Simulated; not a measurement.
# Mg on W(110): change of the work function, part 2 of 5

Aim: the work function of W(110) at several coverages of Mg (longbridge site), and the dipole that each adsorbate carries.

Plane-wave DFT, LDA, built-in PAW (the session's first sound run).

So far, work function, upper face (eV): step 2 (the clean slab) 5.05.

### Step 3. The covered slab, k-mesh 6×6×1, coverage 0.25 ML

System of this step: MgW16 (Mg/W(110)). The cell holds 17 atoms: 16 W and 1 Mg. Cell: a = 5.473 Å, b = 5.473 Å, c = 27.321 Å, α = 90.0°, β = 90.0°, γ = 70.5°. Vacuum lies along c.

The clean slab as it ended is repeated in the plane and the adsorbate is set on one face; the cell's size fixes the coverage, and the k-mesh shrinks with it to keep the sampling density about even. Adsorbate and upper layers relax, since the dipole depends on the height.

The input, input.yaml:

```yaml
crystal:
  lattice:
    - [4.468914857, -3.16, 0.0]
    - [4.468914857, 3.16, 0.0]
    - [0.0, 0.0, 27.3205971678]
  atoms:
    - { symbol: W, position: [0.0, 0.0, 0.3294217892] }
    - { symbol: W, position: [0.25, 0.25, 0.4112083407] }
    - { symbol: W, position: [0.0, 0.0, 0.4918113593] }
    - { symbol: W, position: [0.25, 0.25, 0.5695028785] }
    - { symbol: W, position: [0.0, 0.5, 0.3294217892] }
    - { symbol: W, position: [0.25, 0.75, 0.4112083407] }
    - { symbol: W, position: [0.0, 0.5, 0.4918113593] }
    - { symbol: W, position: [0.25, 0.75, 0.5695028785] }
    - { symbol: W, position: [0.5, 0.0, 0.3294217892] }
    - { symbol: W, position: [0.75, 0.25, 0.4112083407] }
    - { symbol: W, position: [0.5, 0.0, 0.4918113593] }
    - { symbol: W, position: [0.75, 0.25, 0.5695028785] }
    - { symbol: W, position: [0.5, 0.5, 0.3294217892] }
    - { symbol: W, position: [0.75, 0.75, 0.4112083407] }
    - { symbol: W, position: [0.5, 0.5, 0.4918113593] }
    - { symbol: W, position: [0.75, 0.75, 0.5695028785] }
    - { symbol: Mg, position: [0.0, 0.0, 0.6705782108] }
kpoints:
  mp_grid: { grid: [6, 6, 1] }
hamiltonian:
  xc: lda
scf:
  occupations: { method: fermi_dirac, width: 0.1 }
  convergence: { dr2_threshold: 1.0e-08 }
efield:
  axis: 3
  dipole_correction: true
  ramp_position: 0.97
  ramp_width: 0.06
relax:
  f_tol: 0.02
  max_steps: 60
  constraints: [{ sites: [0, 1, 4, 5, 8, 9, 12, 13] }]
output:
  bader: true
  dos: { projected: true, e_range: [-8, 4] }
  write_potential: true
  write_density: true
  volumetric_format: npy
  elf: true
```

Launch:

```bash
dft run input.yaml --threads 4 --pin off --max-ram 6144MiB --backend cpu --events-out ev --progress --plain --runs-dir out
```

Numbers of over 12 decimals in the logs are rounded to 6 here.

Log:

```text
[...]
Crystal: 17 atoms, lattice volume = 771.630 Å³
Basis set: ecut = 420 eV, 15131 PW (Γ)
Bands: 141, of which v1, the nominal top of the filled ones, is band 117 counted from 1 (116 counted from 0)
Symmetry: 4 space group operations
[...]
k-points: 13 of 36
[...]
SCF iter   1: F=—  HF=-163966.771529 eV  |F-HF|=—  |Δ(HF+E_count)|=         —  Δρ=1.12e-2  dr2=2.67e1  ethr=1.77e-3  p=0.437 e·Å  D=1.02e-1 V/Å  ΔV_dip=-2.80 eV  dr2_dipole=1.37e1  V_vac-E_F(+/−)=2.84/5.64 eV  ⟨swp⟩=9.9  Hψ=9417  notcnv=0
[...]
SCF iter  11: F=-163966.181871 eV  HF=-163966.181871 eV  |F-HF|=1.08e-9  |Δ(HF+E_count)|=   4.25e-9  Δρ=3.64e-7  dr2=2.56e-9  ethr=4.27e-12  p=0.282 e·Å  D=6.60e-2 V/Å  ΔV_dip=-1.80 eV  dr2_dipole=9.58e-11  V_vac-E_F(+/−)=3.38/5.18 eV  ⟨swp⟩=12.3  Hψ=13922  notcnv=0
SCF 1 converged in 11 iterations: F = -163966.181871 eV  dr2 = 2.56e-9
[...]
relax step   1: F+E_penalty+E_count = -163966.18187056 eV  Δ(F+E_penalty+E_count) = +0.000e0 eV  max|allowed force component| = 1.333e0 eV/Å  Δτ_max = 0.0000 Å  (11 SCF iters, accepted)
[...]
SCF iter   9: F=-163966.477013 eV  HF=-163966.477013 eV  |F-HF|=9.60e-10  |Δ(HF+E_count)|=   1.18e-8  Δρ=4.73e-7  dr2=4.05e-9  ethr=1.00e-12  p=0.300 e·Å  D=7.04e-2 V/Å  ΔV_dip=-1.92 eV  dr2_dipole=2.20e-11  V_vac-E_F(+/−)=3.25/5.17 eV  ⟨swp⟩=12.3  Hψ=13886  notcnv=0
SCF 2 converged in 9 iterations: F = -163966.477013 eV  dr2 = 4.05e-9
relax step   2: F+E_penalty+E_count = -163966.47701254 eV  Δ(F+E_penalty+E_count) = -2.951e-1 eV  max|allowed force component| = 1.177e0 eV/Å  Δτ_max = 0.1978 Å  (9 SCF iters, accepted)
SCF iter   1: F=—  HF=-163966.683844 eV  |F-HF|=—  |Δ(HF+E_count)|=         —  Δρ=2.53e-3  dr2=4.42e-1  ethr=1.56e-3  p=0.300 e·Å  D=7.04e-2 V/Å  ΔV_dip=-1.92 eV  dr2_dipole=9.51e-2  V_vac-E_F(+/−)=3.27/5.20 eV  ⟨swp⟩=5.0  Hψ=4078  notcnv=0
[...]
SCF iter   9: F=-163966.662139 eV  HF=-163966.662139 eV  |F-HF|=1.11e-9  |Δ(HF+E_count)|=   2.97e-8  Δρ=4.85e-7  dr2=4.11e-9  ethr=4.27e-12  p=0.306 e·Å  D=7.17e-2 V/Å  ΔV_dip=-1.96 eV  dr2_dipole=2.66e-10  V_vac-E_F(+/−)=3.20/5.16 eV  ⟨swp⟩=12.4  Hψ=14280  notcnv=0
SCF 3 converged in 9 iterations: F = -163966.662139 eV  dr2 = 4.11e-9
relax step   3: F+E_penalty+E_count = -163966.66213936 eV  Δ(F+E_penalty+E_count) = -1.851e-1 eV  max|allowed force component| = 5.539e-1 eV/Å  Δτ_max = 0.1950 Å  (9 SCF iters, accepted)
[...]
relax step   4: F+E_penalty+E_count = -163966.70963240 eV  Δ(F+E_penalty+E_count) = -4.749e-2 eV  max|allowed force component| = 2.477e-1 eV/Å  Δτ_max = 0.1966 Å  (9 SCF iters, accepted)
[...]
relax step   5: F+E_penalty+E_count = -163966.72186464 eV  Δ(F+E_penalty+E_count) = -1.223e-2 eV  max|allowed force component| = 3.366e-2 eV/Å  Δτ_max = 0.0280 Å  (8 SCF iters, accepted)
SCF iter   1: F=—  HF=-163966.721193 eV  |F-HF|=—  |Δ(HF+E_count)|=         —  Δρ=1.04e-4  dr2=1.66e-4  ethr=2.46e-6  p=0.302 e·Å  D=7.08e-2 V/Å  ΔV_dip=-1.93 eV  dr2_dipole=1.68e-5  V_vac-E_F(+/−)=3.22/5.15 eV  ⟨swp⟩=2.2  Hψ=2992  notcnv=0
[...]
SCF iter   6: F=-163966.721954 eV  HF=-163966.721954 eV  |F-HF|=9.31e-10  |Δ(HF+E_count)|=   1.07e-8  Δρ=4.35e-7  dr2=3.81e-9  ethr=4.27e-12  p=0.302 e·Å  D=7.08e-2 V/Å  ΔV_dip=-1.93 eV  dr2_dipole=1.64e-11  V_vac-E_F(+/−)=3.22/5.15 eV  ⟨swp⟩=12.2  Hψ=13929  notcnv=0
SCF 6 converged in 6 iterations: F = -163966.721954 eV  dr2 = 3.81e-9
relax step   6: F+E_penalty+E_count = -163966.72195400 eV  Δ(F+E_penalty+E_count) = -8.936e-5 eV  max|allowed force component| = 5.548e-3 eV/Å  Δτ_max = 0.0047 Å  (6 SCF iters, accepted)
NSCF: frozen V_eff on 13 k-points
[...]
SCF converged after 6 iterations
Free energy (F): -163966.721954 eV
[...]
Internal energy: -163966.327188 eV  (E = F + TS)
E sigma→0 (E₀):  -163966.524571 eV
Entropy (-TS):   -0.394766 eV (-23.222 meV/atom)
Fermi energy:    4.845067 eV
Dipole field:    D = 0.070790 V/Å  (p = 0.301870 e·Å, saw-weighted, corrected)
Work function:   Φ+ = 3.2180 eV   Φ− = 5.1520 eV
[...]
--- Forces (eV/Å), atoms counted from 1 ---
  atom   1  W      0.00000000     0.00000000     0.93901572
  atom   2  W      0.02604211    -0.00000000    -0.87455862
  atom   3  W      0.00000000     0.00000000     0.00133255
  atom   4  W      0.00288754    -0.00000000    -0.00197334
  atom   5  W      0.00000000     0.00000000     0.90964452
  atom   6  W      0.00000000     0.02805376    -0.98726411
  atom   7  W      0.00000000    -0.00000000    -0.00188033
  atom   8  W      0.00000000     0.00207565     0.00411449
  atom   9  W      0.00000000     0.00000000     0.90964452
  atom  10  W      0.00000000    -0.02805376    -0.98726411
  atom  11  W      0.00000000     0.00000000    -0.00188033
  atom  12  W      0.00000000    -0.00207565     0.00411449
  atom  13  W      0.00000000     0.00000000     0.96872431
  atom  14  W     -0.02604211    -0.00000000    -0.87455862
  atom  15  W      0.00000000     0.00000000     0.00077436
  atom  16  W     -0.00288754     0.00000000    -0.00197334
  atom  17  Mg     0.00000000    -0.00000000    -0.00554775
  max |Σ_I F_I| component: 4.64e-4 eV/Å
--- Band table (eV; the first three rows and the last of 13) ---
  k-point 0: bands = [... 113 lower, 5.3108, 5.4575, 5.5013, 5.6363, 5.6550, 5.8998, 5.9564, 6.1884, ... 20 higher]
  k-point 1: bands = [... 113 lower, 4.9048, 5.0846, 5.1731, 5.2407, 5.6749, 5.7489, 5.9958, 6.0396, ... 20 higher]
  k-point 2: bands = [... 113 lower, 4.2116, 4.3678, 4.6091, 4.7252, 5.0279, 5.1691, 5.4507, 5.5872, ... 20 higher]
  k-point 12: bands = [... 113 lower, 4.0171, 4.0422, 4.1279, 4.1969, 4.2100, 4.4532, 4.4894, 4.9061, ... 20 higher]
--- Relaxed structure (6 steps of the walk, 6 accepted, 0 SCFs on fresh bases) ---
  F+E_penalty+E_count = -163966.72195400 eV   max|allowed force component| = 5.548e-3 eV/Å
  atoms:
    - { symbol: W, position: [0.0, 0.0, 0.3294217892] }
    - { symbol: W, position: [0.25, 0.25, 0.4112083407] }
    - { symbol: W, position: [0, 0, 0.491739] }
    - { symbol: W, position: [0.246122, 0.246122, 0.571164] }
    - { symbol: W, position: [2.7755575615628914e-17, 0.5, 0.3294217892] }
    - { symbol: W, position: [0.25, 0.75, 0.4112083407] }
    - { symbol: W, position: [2.7755575615628914e-17, 0.5, 0.491767] }
    - { symbol: W, position: [0.256144, 0.743856, 0.569350] }
    - { symbol: W, position: [0.5, 2.7755575615628914e-17, 0.3294217892] }
    - { symbol: W, position: [0.75, 0.25, 0.4112083407] }
    - { symbol: W, position: [0.5, 2.7755575615628914e-17, 0.491767] }
    - { symbol: W, position: [0.743856, 0.256144, 0.569350] }
    - { symbol: W, position: [0.5, 0.5, 0.3294217892] }
    - { symbol: W, position: [0.75, 0.75, 0.4112083407] }
    - { symbol: W, position: [0.5, 0.5, 0.491282] }
    - { symbol: W, position: [0.753878, 0.753878, 0.571164] }
    - { symbol: Mg, position: [4.920684487862346e-18, -4.920684487862346e-18, 0.650073] }
--- Bader charges: 17 sites ---
  site symbol  charge [e]  shift [e]
     0      W     -0.0497     0.0000
     1      W      0.0483     0.0000
     2      W      0.0534     0.0000
     3      W     -0.1850     0.0002
     4      W     -0.0540     0.0000
     5      W      0.0476     0.0000
     6      W      0.0520     0.0000
     7      W     -0.3780     0.0001
     8      W     -0.0540     0.0000
     9      W      0.0476     0.0000
    10      W      0.0520     0.0000
    11      W     -0.3780     0.0001
    12      W     -0.0534     0.0000
    13      W      0.0482     0.0000
    14      W      0.0377     0.0000
    15      W     -0.1851     0.0002
    16     Mg      0.9504     0.0001
  estimated error of the sums over rays = 6.6e-4 e
```

Wall time 4.3 min (4 threads of Arm Neoverse V2, shared host); peak memory 2.9 GiB.

Relaxation path:

```csv
step,energy less that of the first step (eV),largest force component (eV/Å)
1,0.0000,1.3326
2,-0.2951,1.1771
3,-0.4803,0.5539
4,-0.5278,0.2477
5,-0.5400,0.0337
6,-0.5401,0.0055
```

The run keeps the 4 symmetry operations that it works with, so distortions that break them were not tested.

The atoms that moved most (Å):

```csv
atom,dx,dy,dz,length
Mg17,0.000,0.000,-0.560,0.560
W16,0.035,0.000,0.045,0.057
W4,-0.035,0.000,0.045,0.057
W12,0.000,0.039,-0.004,0.039
W8,0.000,-0.039,-0.004,0.039
W15,0.000,0.000,-0.014,0.014
```

Final coordinates:

```xyz
17
Lattice="4.4689 -3.1600 0.0000 4.4689 3.1600 0.0000 0.0000 0.0000 27.3206" Properties=species:S:1:pos:R:3
W     0.0000    0.0000    9.0000
W     2.2345    0.0000   11.2345
W     0.0000    0.0000   13.4346
W     2.1998    0.0000   15.6046
W     2.2345    1.5800    9.0000
W     4.4689    1.5800   11.2345
W     2.2345    1.5800   13.4354
W     4.4689    1.5412   15.5550
W     2.2345   -1.5800    9.0000
W     4.4689   -1.5800   11.2345
W     2.2345   -1.5800   13.4354
W     4.4689   -1.5412   15.5550
W     4.4689    0.0000    9.0000
W     6.7034    0.0000   11.2345
W     4.4689    0.0000   13.4221
W     6.7380    0.0000   15.6046
Mg    0.0000    0.0000   17.7604
```

Numbers from this step:

| Item | Value |
| --- | --- |
| energy at zero smearing | -163966.5246 eV |
| work function, upper face | 3.218 eV |
| work function, lower face | 5.152 eV |
| dipole along the normal | 0.3019 e·Å |
| step between the vacuum levels | -1.934 eV |

Running mean over 2.234 Å of the planar mean; the ramp of the sawtooth is left out. The electron's electrostatic potential energy less the Fermi level by z:

z (Å), electron's electrostatic potential energy less the Fermi level (eV) and a bar from the least value:
```
        4        5.2 ##############################
        5        5.1 ##############################
        6        5.0 ##############################
        7        3.6 ###########################
        8       -5.5 ############
        9      -12.0 ##
       10      -12.3 #
       11      -12.5 #
       12      -12.9 
       13      -12.7 #
       14      -13.1 
       15      -12.9 
       16      -10.9 ###
       17       -2.9 #################
       18        1.0 #######################
       19        2.2 #########################
       20        3.1 ###########################
       21        3.2 ###########################
       22        3.2 ###########################
       23        3.2 ###########################
       24        3.2 ###########################
```

The density of states has structure finer than the step of the table below, so its rows give means over 0.25 eV, whole bins alone (the curve runs from -8 to 1.92 eV). Peaks (eV: height): -3.430: 30.4, -3.220: 38.8, -2.890: 34.9, -2.590: 25.5, -2.500: 26.8, -2.170: 27.1, -1.710: 25.0.

Table of density of states by energy, zero at the Fermi level; means over each step:

energy (eV), density of states (states/eV a cell) and a bar:
```
    -7.75        1.0 
    -7.50        2.0 #
    -7.25        2.0 #
    -7.00        2.2 ##
    -6.75        2.1 #
    -6.50        1.9 #
    -6.25        5.0 #####
    -6.00        6.7 #######
    -5.75       11.3 #############
    -5.50        9.7 ###########
    -5.25       11.2 ############
    -5.00       11.5 #############
    -4.75       16.0 ##################
    -4.50       18.1 #####################
    -4.25       11.1 ############
    -4.00       13.1 ###############
    -3.75        7.9 ########
    -3.50       14.6 #################
    -3.25       25.7 ##############################
    -3.00       20.6 ########################
    -2.75       20.8 ########################
    -2.50       20.9 ########################
    -2.25       21.7 #########################
    -2.00       19.7 #######################
    -1.75       21.8 #########################
    -1.50       20.9 ########################
    -1.25       14.5 ################
    -1.00       14.2 ################
    -0.75       12.1 ##############
    -0.50       13.1 ###############
    -0.25       11.6 #############
     0.00       12.6 ##############
     0.25       12.4 ##############
     0.50       13.9 ################
     0.75       14.2 ################
     1.00       16.7 ###################
     1.25       18.8 ######################
     1.50       21.4 #########################
     1.75       20.1 #######################
```

Projected DOS per atom over height of the atomic layer and energy from the Fermi level. Layers: W4 W4 W4 W4 Mg from below.

Ten even steps from '_' (0.00 states/eV) to '@' (1.74 states/eV), each cell a mean:
```
**##****..
****++**::
**----++..
++::::==..
==::::++..
**::::++..
**::::**__
@@====%%..
%%++++%%__
##****##::
####**##::
==@@@@**..
::------__
========__
++####++__
::++++--__
::==++::__
..----::__
__....____
__________
__________
__________
```
Columns: height of the atomic layer (Å) from 9 to 17.8; rows upwards: energy from the Fermi level (eV) from -7.96 to 1.84.

ELF in the ca plane at fractional y = 0.000, with atoms of W and Mg within 0.2 Å of it. It is the smooth field of the valence electrons, not physical close to the nuclei.

Ten even steps from '0' (0.00) to '9' (0.80), each cell a mean:
```
74763544453574673454454144521699752100000000
78634543454368743544455223202898642000000000
44335544455334334544567531126887521000000000
54445544455544445544567765567764210000000000
44335544455334334544456666655431000000000000
78734543454368743544455544322100000000000000
74763544453574673454444432110000000000000000
51663554553671473454454432100000000000000000
87843543453478853444445443211000000000000000
56434543454346534544455655443211000000000000
44345544455444345544556776666643100000000000
44345544455444345544567753347876420000000000
56534543454346534544556311114898631000000000
87853543453477863444454134411799742100000000
51663554553671473454553243431699853100000000
```
Columns run along c (16.0 Å, from fractional 0.32 to 0.90 of the cell), rows up along a (5.5 Å). Atoms in or near the plane, at fractional coordinates: W at (0.33, 0.00), W at (0.49, 0.00), W at (0.33, 0.50), W at (0.49, 0.50), Mg at (0.65, 0.00).

Electrostatic potential energy in the ca plane at fractional y = 0.000, with atoms of W and Mg within 0.2 Å of it. With pseudopotentials it is smooth inside the atoms' cores, unlike the true potential.

Ten even steps from '0' (-61 eV) to '9' (9 eV), each cell a mean:
```
00048999998510037999999720168999999999999999
32468999999742368999999865689999999999999999
77789998899877789999999988899999999999999999
88899988899988899998999999999999999999999999
77789998899877789998999999999999999999999999
32368999999742368999999999999999999999999999
00048999998510037999999999999999999999999999
00038999998400027999999999999999999999999999
10258999998620148999999999999999999999999999
55689998999865579999999999999999999999999999
88899998899988899998999999999999999999999999
88899998899988899998999999999999999999999999
54679998999865579999999987789999999999999999
10258999998620148999999842378999999999999999
00038999998400027999999610058999999999999999
```
Columns run along c (16.0 Å, from fractional 0.32 to 0.90 of the cell; values clipped at the 3rd and 97th percentile), rows up along a (5.5 Å). Atoms in or near the plane, at fractional coordinates: W at (0.33, 0.00), W at (0.49, 0.00), W at (0.33, 0.50), W at (0.49, 0.50), Mg at (0.65, 0.00).

Valence density in the ca plane at fractional y = 0.000, with atoms of W and Mg within 0.2 Å of it. It is the smooth field of the valence electrons, not physical close to the nuclei.

Ten steps, logarithmic in the rise over the least value, from '0' (0 e/Å³) to '9' (25 e/Å³), each cell a mean:
```
66642111112466652111111268720000000000000000
55431111111245532111111124300000000000000000
23221112111123221112111100000000000000000000
22211112211122211112211000000000000000000000
23221112111123321112111000000000000000000000
55532111111245532111110000000000000000000000
66642111112466652111110000000000000000000000
66652111112466652111110000000000000000000000
66542111112356642111110000000000000000000000
34321111111234421111111000000000000000000000
22211112211122211112211000000000000000000000
22211112211122211112211100000000000000000000
44321111111234421111111112100000000000000000
66542111112356642111111157510000000000000000
66652111112466652111111279830000000000000000
```
Columns run along c (16.0 Å, from fractional 0.32 to 0.90 of the cell), rows up along a (5.5 Å). Atoms in or near the plane, at fractional coordinates: W at (0.33, 0.00), W at (0.49, 0.00), W at (0.33, 0.50), W at (0.49, 0.50), Mg at (0.65, 0.00).

The relaxation took 6 steps and lowered the energy by 0.54 eV; the largest force on the free atoms ends at 0.0055 eV/Å.

By hand: a sheet of dipoles makes a step −p/(ε₀A) in the electron's potential. With e/ε₀ = 180.95 V·Å, p = 0.3019 e·Å and A = 28.24 Å², that is −180.95 × (0.3019) / 28.24 = -1.934 eV, and the two vacuum levels of the run differ by -1.934 eV.

The covered face has 3.22 eV, -1.83 eV against the clean one; the bare back face has moved by -0.03 eV, a measure of how thin the slab is.

(Part 2 of 5 ends here.)

[Logs are printed without paths, hosts, clocks, repeated set-up lines and the standing remarks that a program may print on its own settings, such as how far it seeks lower states.]

[Hosts, paths, dates, database ids (printed as entryN), source tags and the programs' standing remarks are cut or masked in the printed files.]

[Maps of the electrostatic potential energy from the program leave out the sawtooth potential of an applied field or a dipole correction, so their vacuum need not be flat; planar profiles and work functions include it.]

[The density of states shown here was stored with 400 of the rows of the run's finer table, so its peaks can read low, often by over a quarter, or be missed, and its means over a window can be off by a tenth or more.]
